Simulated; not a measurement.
The system is linear Sc chain.

The cell holds 12 atoms: 12 Sc. Cell: a = 7.500 Å, b = 7.500 Å, c = 38.608 Å, α = 90.0°, β = 90.0°, γ = 90.0°. Vacuum lies along a and b. The structure's axis is c.

```
Sc
1.0
     7.50000    0.00000    0.00000
     0.00000    7.50000    0.00000
     0.00000    0.00000   38.60756
Sc
12
Cartesian
  3.7500 3.7500 0.0000
  3.7500 3.7500 2.9423
  3.7500 3.7500 5.8846
  3.7500 3.7500 8.8269
  3.7500 3.7500 11.7692
  3.7500 3.7500 14.7115
  3.7500 3.7500 20.9538
  3.7500 3.7500 23.8961
  3.7500 3.7500 26.8384
  3.7500 3.7500 29.7807
  3.7500 3.7500 32.7230
  3.7500 3.7500 35.6653
```

Computed with an electronic-structure code: DFT PBE, plane waves, PAW; transmission of a junction in a chain. Run with stretch of the bond 3.3 Å, cutoff 420 eV, 1×1×4 k-mesh, smearing width 0.05 eV, collinear spin, starting moments 1.06 1.06 1.06 1.06 1.06 1.06 1.06 1.06 1.06 1.06 1.06 1.06 μB. The run is spin-polarised. The program calls the step of the lead's Hamiltonian too large. The largest term of its error estimate for the conductance is 9 %.

**Question.** Predict the transmission against energy.

Each channel passes at most one electron wave, so a value between whole numbers means that at least one channel is partly reflected. At the Fermi level the transmission is 0.116 (spin up) and 0.0872 (spin down).

The transmission by energy, zero at the Fermi level:

```tsv
energy (eV)	spin up	spin down
-2.00	0.00669	2.4e-4
-1.90	0.00765	0.00132
-1.79	0.00901	0.00344
-1.69	0.0108	0.00847
-1.58	0.0128	0.0144
-1.48	0.0149	0.0184
-1.37	0.0171	0.0253
-1.23	0.0208	0.0500
-1.12	0.0248	0.0883
-1.02	0.0309	0.134
-0.92	0.0399	0.162
-0.81	0.0525	0.176
-0.70	0.0680	0.193
-0.60	0.0839	0.215
-0.49	0.0968	0.230
-0.39	0.103	0.214
-0.28	0.104	0.171
-0.18	0.105	0.127
-0.07	0.109	0.0983
-0.01	0.115	0.0877
0.07	0.127	0.0829
0.17	0.147	0.0852
0.28	0.175	0.0938
0.38	0.211	0.121
0.48	0.256	0.208
0.59	0.316	0.303
0.69	0.391	0.433
0.80	0.459	0.486
0.91	0.504	0.555
0.97	0.516	0.589
1.01	0.509	0.606
1.11	0.0806	0.647
1.22	0.245	0.637
1.32	0.466	0.672
1.36	0.382	0.674
1.47	0	0.650
1.57	0	0.519
1.68	0	0.189
1.78	0	0.360
1.89	0.00225	0.904
1.99	0.0179	0.576
```

Measured cost: 3.8 min on 4 threads of Arm Neoverse V1, shared host (SCF, transmission and DOS, PBE, spin-polarised, Sc, 12 atoms, k-mesh 1×1×4, cutoff 420 eV).

[Logs are printed without paths, hosts, clocks, repeated set-up lines and the standing remarks that a program may print on its own settings, such as how far it seeks lower states.]

[Hosts, paths, dates, database ids (printed as entryN), source tags and the programs' standing remarks are cut or masked in the printed files.]
